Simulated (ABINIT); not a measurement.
# RbTaS3 (Pm-3m): zone-centre phonons

Which modes does RbTaS3 (Pm-3m) have at the zone centre?

Main program and level: ABINIT 10.8.3; DFT LDA, scalar-relativistic, plane waves, PseudoDojo norm-conserving pseudopotentials.

Most raw output is cut from this account.

The structure was built from a prototype and need not be the compound's stable phase.

## Step 1: The structure

It takes space group Pm-3m (No. 221, cubic). Conventional cell: a = 4.861 Å, b = 4.861 Å, c = 4.861 Å, α = 90.00°, β = 90.00°, γ = 90.00°. Nearest to Rb lie 12 S at 3.44 Å. Nearest to Ta lie 6 S at 2.43 Å. Nearest to S lie 2 Ta at 2.43 Å and 4 Rb at 3.44 Å. Farther neighbours and most contacts between anions are not listed.

## Step 2: A first look

A first run with smearing and empty bands tells whether the crystal has a gap, which decides between fixed occupations and smearing later on.

The input, probe.abi:

```
# ground state
tolvrs 1.0d-08
prtden 1
prtwf 1

# basis, mesh and filling
ecut 25.0
ngkpt 4 4 4
nshiftk 1
shiftk 0.0 0.0 0.0
istwfk *1
occopt 7
tsmear 0.005
nband 29
nstep 100
diemac 9.0
prtebands 0
prtgsr 0

# cell and atoms
acell 9.185580747 9.185580747 9.185580747
rprim 
    1.0 0.0 0.0
    0.0 1.0 0.0
    0.0 0.0 1.0
ntypat 3
znucl 37 73 16
natom 5
typat 1 2 3 3 3
xred 
    0.0 0.0 0.0
    0.5 0.5 0.5
    0.5 0.5 0.0
    0.5 0.0 0.5
    0.0 0.5 0.5
pp_dirpath "./pseudo"
pseudos "Rb.upf, Ta.upf, S.upf"
```

Launch:

```bash
> OMP_NUM_THREADS=1 mpirun -n 4 abinit probe.abi > probe.log
```

Wall time 22 s (4 MPI ranks of Arm Neoverse V1, shared host); 87 s of CPU time.

This step gave:

| Property | Result |
| --- | --- |
| volume per atom | 22.97 Å³ |
| pressure | -4.823 GPa |
| gap on the k-mesh | 0 eV |

No gap opens on this mesh, so smearing is kept; the printed pressure holds the stress of the finite basis too.

## Step 3: Rough relaxation

The typed start is rough, so a first relaxation with smearing and loose thresholds takes it towards rest cheaply.

The input, prerelax.abi:

```
# relaxation
ionmov 2
optcell 2
dilatmx 1.15
chkdilatmx 0
ntime 40
tolmxf 3.0d-04
tolvrs 1.0d-10
prtwf 0
prtden 0
chksymtnons 0

# basis, mesh and filling
ecut 26.0
ecutsm 3.0
ngkpt 4 4 4
nshiftk 1
shiftk 0.0 0.0 0.0
istwfk *1
occopt 7
tsmear 0.005
nband 29
nstep 100
diemac 1000000.0
prtebands 0
prtgsr 0

# cell and atoms
acell 9.185580747 9.185580747 9.185580747
rprim 
    1.0 0.0 0.0
    0.0 1.0 0.0
    0.0 0.0 1.0
ntypat 3
znucl 37 73 16
natom 5
typat 1 2 3 3 3
xred 
    0.0 0.0 0.0
    0.5 0.5 0.5
    0.5 0.5 0.0
    0.5 0.0 0.5
    0.0 0.5 0.5
pp_dirpath "./pseudo"
pseudos "Rb.upf, Ta.upf, S.upf"
```

Launch:

```bash
> OMP_NUM_THREADS=1 mpirun -n 4 abinit prerelax.abi > prerelax.log
```

Run time: 2.1 min. Hardware: 4 MPI ranks.

Step by step:

| step | energy less that of the first step (eV) | largest force (eV/Å) | volume (Å³) |
| --- | --- | --- | --- |
| 1 | 0.0000 | 0.0000 | 114.85 |
| 2 | -0.0430 | 0.0000 | 113.20 |
| 3 | -0.0951 | 0.0000 | 108.33 |
| 4 | -0.0954 | 0.0000 | 108.71 |

| conventional cell, symmetrised | before | after | change |
| --- | --- | --- | --- |
| a (Å) | 4.861 | 4.773 | -1.8 % |
| b (Å) | 4.861 | 4.773 | -1.8 % |
| c (Å) | 4.861 | 4.773 | -1.8 % |
| volume (Å³/atom) | 22.97 | 21.74 | -5.3 % |

This step gave:

```
volume per atom : 21.74 Å³
pressure        : -0.01866 GPa
```

The volume changes by -5.3 % in this run and stands -5.3 % from the first cell.

## Step 4: Relaxation

The harmonic expansion needs vanishing forces, and a free crystal bears no stress, so cell and atoms are brought to rest. Stress is more sensitive to the basis than forces are: the last 3 Ha under the cutoff are smoothed with ecutsm, and the cutoff is raised above that of the later runs.

The input, relax.abi:

```
# relaxation
ionmov 2
optcell 2
dilatmx 1.08
ntime 40
tolmxf 1.0d-05
tolvrs 1.0d-14
prtwf 0
prtden 0
chksymtnons 0

# basis, mesh and filling
ecut 32.0
ecutsm 3.0
ngkpt 6 6 6
nshiftk 1
shiftk 0.0 0.0 0.0
istwfk *1
occopt 7
tsmear 0.01
nband 29
nstep 100
diemac 1000000.0
prtebands 0
prtgsr 0

# cell and atoms
acell 9.018968697 9.018968697 9.018968697
rprim 
    1.0 0.0 0.0
    0.0 1.0 0.0
    0.0 0.0 1.0
ntypat 3
znucl 37 73 16
natom 5
typat 1 2 3 3 3
xred 
    0.0 0.0 0.0
    0.5 0.5 0.5
    0.5 0.5 0.0
    0.5 0.0 0.5
    0.0 0.5 0.5
pp_dirpath "./pseudo"
pseudos "Rb.upf, Ta.upf, S.upf"
```

Launch:

```bash
> OMP_NUM_THREADS=1 mpirun -n 4 abinit relax.abi > relax.log
```

The job ended after 3 min (4 MPI ranks; 12 min of CPU time).

Step by step:

| step | energy less that of the first step (eV) | largest force (eV/Å) | volume (Å³) |
| --- | --- | --- | --- |
| 1 | 0.0000 | 0.0000 | 108.71 |
| 2 | -0.0003 | 0.0000 | 108.86 |
| 3 | -0.0007 | 0.0000 | 109.21 |

| conventional cell, symmetrised | before | after | change |
| --- | --- | --- | --- |
| a (Å) | 4.773 | 4.780 | +0.2 % |
| b (Å) | 4.773 | 4.780 | +0.2 % |
| c (Å) | 4.773 | 4.780 | +0.2 % |
| volume (Å³/atom) | 21.74 | 21.84 | +0.5 % |

Numbers from this step:

```yaml
volume_per_atom: 21.84 Å³
pressure: 0.001862 GPa
```

The volume changes by +0.5 % in this run and stands -4.9 % from the first cell.

## Step 5: Self-consistent run for the response

The response is built on these wavefunctions, so the potential is converged far more tightly than an energy would need. Smearing stays on, as the first look found no gap above 0.3 eV.

The input, gs.abi:

```
# ground state
tolvrs 1.0d-16
prtden 1
prtwf 1

# basis, mesh and filling
ecut 25.0
ngkpt 6 6 6
nshiftk 1
shiftk 0.0 0.0 0.0
istwfk *1
occopt 7
tsmear 0.01
nband 29
nstep 100
diemac 1000000.0
prtebands 0
prtgsr 0

# cell and atoms
acell 9.032617799 9.032617799 9.032617799
rprim 
    1.0 0.0 0.0
    0.0 1.0 0.0
    0.0 0.0 1.0
ntypat 3
znucl 37 73 16
natom 5
typat 1 2 3 3 3
xred 
    0.0 0.0 0.0
    0.5 0.5 0.5
    0.5 0.5 0.0
    0.5 0.0 0.5
    0.0 0.5 0.5
pp_dirpath "./pseudo"
pseudos "Rb.upf, Ta.upf, S.upf"
```

Launch:

```bash
> OMP_NUM_THREADS=1 mpirun -n 4 abinit gs.abi > gs.log
```

Run time: 47 s. Hardware: 4 MPI ranks; 3.1 min of CPU time.

This step gave:

* pressure: -0.1033 GPa

The cell stands at -0.10 GPa: the relaxation ran with a smoothed and higher cutoff, and the difference is a stress of the finite basis.

## Step 6: Linear response at Γ

At q = 0 one unit cell holds all displacements. The response is solved for single atoms along the cell's directions, and symmetry skips those that follow from others. The crystal is treated as a metal, which screens a static field, so no field response is asked.

The input, dfpt_gamma.abi:

```

# common to the responses
getwfk_filepath "gso_WFK"
kptopt 2
nqpt 1
qpt 0.0 0.0 0.0
asr 0
chneut 0

# displacements
rfphon 1
rfatpol 1 5
rfdir 1 1 1
tolvrs 1.0d-10
prtwf 0

# basis, mesh and filling
ecut 25.0
ngkpt 6 6 6
nshiftk 1
shiftk 0.0 0.0 0.0
istwfk *1
occopt 7
tsmear 0.01
nband 29
nstep 100
diemac 1000000.0
prtebands 0
prtgsr 0

# cell and atoms
acell 9.032617799 9.032617799 9.032617799
rprim 
    1.0 0.0 0.0
    0.0 1.0 0.0
    0.0 0.0 1.0
ntypat 3
znucl 37 73 16
natom 5
typat 1 2 3 3 3
xred 
    0.0 0.0 0.0
    0.5 0.5 0.5
    0.5 0.5 0.0
    0.5 0.0 0.5
    0.0 0.5 0.5
pp_dirpath "./pseudo"
pseudos "Rb.upf, Ta.upf, S.upf"
```

Launch:

```bash
> OMP_NUM_THREADS=1 mpirun -n 4 abinit dfpt_gamma.abi > dfpt_gamma.log
```

Run time: 6 min. Hardware: 4 MPI ranks; 24 min of CPU time.

Read from the output:

| Item | Value |
| --- | --- |
| largest acoustic frequency at the zone centre before the sum rule | -4.75 cm⁻¹ |
| highest optical zone-centre mode (no LO-TO term) | 350.3 cm⁻¹ |
| lowest optical zone-centre mode | 76.11 cm⁻¹ |

The acoustic modes at Γ come out as far as 4.8 cm⁻¹ from zero, where they should vanish, a small numerical error.

## Step 7: Modes with the sum rule

anaddb reads the merged derivatives and imposes the acoustic sum rule.

The input, anaddb.abi:

```
ddb_filepath "gamma_DDB"
output_file "anaddb.abo"
outdata_prefix "anaddb"
asr 1
chneut 1
enunit 2
eivec 1
nph1l 1
qph1l 0.0 0.0 0.0 1.0
```

The input, mrgddb.in:

```
gamma_DDB
merged
2
dfpt_gammao_DDB
gso_DDB
```

Launch:

```bash
> mrgddb < mrgddb.in > mrgddb.log
> OMP_NUM_THREADS=1 anaddb anaddb.abi > anaddb.log
```

The job ended after 0.5 s (1 thread).

Numbers from this step:

```yaml
highest_optical_zone_centre_mode_no_lo_to_term: 350.4 cm⁻¹
lowest_optical_zone_centre_mode: 76.3 cm⁻¹
```

No LO-TO term; unit eigenvectors of the mass-weighted matrix, from anaddb's displacements. The modes at Γ (shares of kinetic energy by element, %):

| mode | frequency (cm⁻¹) | symmetry | Rb % | Ta % | S % |
| --- | --- | --- | --- | --- | --- |
| 1 | 0.0 | acoustic | 24 | 50 | 27 |
| 2 | 0.0 | acoustic | 24 | 50 | 27 |
| 3 | 0.0 | acoustic | 24 | 50 | 27 |
| 4 | 76.3 | T1u | 60 | 37 | 3 |
| 5 | 76.3 | T1u | 60 | 37 | 3 |
| 6 | 76.3 | T1u | 60 | 37 | 3 |
| 7 | 134.0 | T1u | 16 | 10 | 73 |
| 8 | 134.0 | T1u | 16 | 10 | 73 |
| 9 | 134.0 | T1u | 16 | 10 | 73 |
| 10 | 152.1 | T2u | 0 | 0 | 100 |
| 11 | 152.1 | T2u | 0 | 0 | 100 |
| 12 | 152.1 | T2u | 0 | 0 | 100 |
| 13 | 350.4 | T1u | 0 | 2 | 98 |
| 14 | 350.4 | T1u | 0 | 2 | 98 |
| 15 | 350.4 | T1u | 0 | 2 | 98 |

Displacements in mode 4 (76.3 cm⁻¹), the largest set to 1:
```
Rb1  0.00  0.00  1.00
Ta2  0.00  0.00 -0.54
S3   0.00  0.00 -0.09
S4   0.00  0.00  0.24
S5   0.00  0.00  0.24
```

Displacements in mode 10 (152.1 cm⁻¹), the largest set to 1:
```
Rb1  0.00  0.00  0.00
Ta2  0.00  0.00  0.00
S3   0.00  0.00  0.00
S4   0.00  0.00  1.00
S5   0.00  0.00 -1.00
```

The rule moves no optical mode by more than 0.2 cm⁻¹.

## Step 8: Sum rules set otherwise (asr 0)

Without the rule the raw error of the acoustic modes shows.

Changes to anaddb.abi since step 7:

```diff
@@ -3,4 +3,4 @@
 outdata_prefix "anaddb"
-asr 1
-chneut 1
+asr 0
+chneut 0
 enunit 2
```

mrgddb.in is that of step 7.

Elapsed: 0.5 s, on 1 thread.

Numbers from this step:

```yaml
highest_optical_zone_centre_mode_no_lo_to_term: 350.3 cm⁻¹
lowest_optical_zone_centre_mode: 76.11 cm⁻¹
```

Zone-centre frequencies as printed; negative means imaginary. Modes:

| mode | frequency (cm⁻¹) |
| --- | --- |
| 1 | -4.75 |
| 2 | -4.75 |
| 3 | -4.75 |
| 4 | 76.11 |
| 5 | 76.11 |
| 6 | 76.11 |
| 7 | 133.8 |
| 8 | 133.8 |
| 9 | 133.8 |
| 10 | 152 |
| 11 | 152 |
| 12 | 152 |
| 13 | 350.3 |
| 14 | 350.3 |
| 15 | 350.3 |

## Step 9: Summary of results

| Item | Value |
| --- | --- |
| space group after relaxation | Pm-3m |
| volume per atom | 21.8 Å³ |
| highest optical zone-centre mode (no LO-TO term) | 350.4 cm⁻¹ |
| lowest optical zone-centre mode | 76.3 cm⁻¹ |
| imaginary optical modes at the zone centre (no q mesh in this session) | none |

**Reading.** At the LDA level the optical modes of RbTaS3 (Pm-3m) at the zone centre run from 76 to 350 cm⁻¹. These are harmonic frequencies at zero temperature: anharmonic shifts and linewidths and thermal expansion are left out. Spin-orbit coupling is left out, which can matter for the heavy elements here. In a metal the frequencies hang on the k mesh and the smearing, most of all near Kohn anomalies. The structure is a hypothetical one, built on a prototype.

[Host names and launcher messages were left out of these logs when they were recorded.]

[Logs are printed without paths, hosts, clocks, repeated set-up lines and the standing remarks that a program may print on its own settings, such as how far it seeks lower states.]

[Hosts, paths, dates, database ids (printed as entryN), source tags and the programs' standing remarks are cut or masked in the printed files.]
